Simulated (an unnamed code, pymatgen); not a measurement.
# Indexing a powder pattern

Radiation: Mo Kα1 X-rays, λ = 0.7093 Å. One phase. Its formula is SbH2.

Calculated pattern (pymatgen): kinematic powder X-ray diffraction, neutral independent atoms without anomalous dispersion, Lorentz-polarisation factor of an unpolarised beam without monochromator, no thermal factor. Listed are lines of intensity 1 or more between 1° and 60°.

```
2θ (°)      I
13.551  100.0
15.660   49.3
22.216   41.3
26.114   49.7
27.297   14.1
31.622    7.0
34.545   20.7
35.471   18.7
38.987   13.9
41.458   14.8
45.328    4.1
47.530   13.6
48.246    8.0
51.038    5.3
53.061    4.5
53.723    4.3
56.319    1.2
58.215    6.5
58.838    3.1
```

**Task.** Index the lines, give the cell and say what the absences tell of the space group.

Take 1/d² = (2 sin θ/λ)² for each line. The values are whole multiples N of one number, 0.036890 Å⁻², so the metric is cubic with N = h² + k² + l².

```
2θ (°)  1/d² (Å⁻²)   N       hkl  a = d√N (Å)
13.551     0.11067   3       111       5.2066
15.660     0.14756   4       200       5.2065
22.216     0.29511   8       220       5.2066
26.114     0.40580  11       311       5.2064
27.297     0.44268  12       222       5.2065
31.622     0.59023  16       400       5.2065
34.545     0.70092  19       331       5.2065
35.471     0.73778  20       420       5.2066
38.987     0.88534  24       422       5.2065
41.458     0.99605  27  511, 333       5.2065
45.328     1.18048  32       440       5.2065
47.530     1.29116  35       531       5.2065
48.246     1.32801  36  442, 600       5.2065
51.038     1.47561  40       620       5.2065
53.061     1.58629  43       533       5.2065
53.723     1.62316  44       622       5.2065
56.319     1.77072  48       444       5.2065
58.215     1.88138  51  551, 711       5.2065
58.838     1.91824  52       640       5.2065
```

Cell: a = 5.2065 Å; volume 141.1 Å³.

All indices obey h, k, l all odd or all even, so the lattice is face-centred (F). The space group sets no further condition on zones or rows. Absences alone leave F23, Fm-3, F432, F-43m and Fm-3m; intensities must choose among them.

In the model, 4 formula units of SbH2 fill the cell, 11.8 Å³ a site, density 5.83 g/cm³.

The structure behind the pattern is SbH2 in Fm-3m (no. 225):

```
site  atom    x    y    z
  4a    Sb    0    0    0
  8c     H  1/4  1/4  3/4
```

A made-up structure: cell and coordinates come from a PBEsol relaxation of a made-up starting structure.

Measured cost of the runs behind these results (SbH2), all on 4 threads of Arm Neoverse N1, shared host:

| program | run | level | atoms | k-mesh | cutoff | wall time |
| --- | --- | --- | --- | --- | --- | --- |
| pymatgen | X-ray powder pattern | – | – | – | – | 2.4 s |
| unnamed code | cell relaxation | PBEsol | 3 | 9×9×9 | 420 eV | 3.1 s |

[Logs are printed without paths, hosts, clocks, repeated set-up lines and the standing remarks that a program may print on its own settings, such as how far it seeks lower states.]

[A formula made up here can match a known compound.]
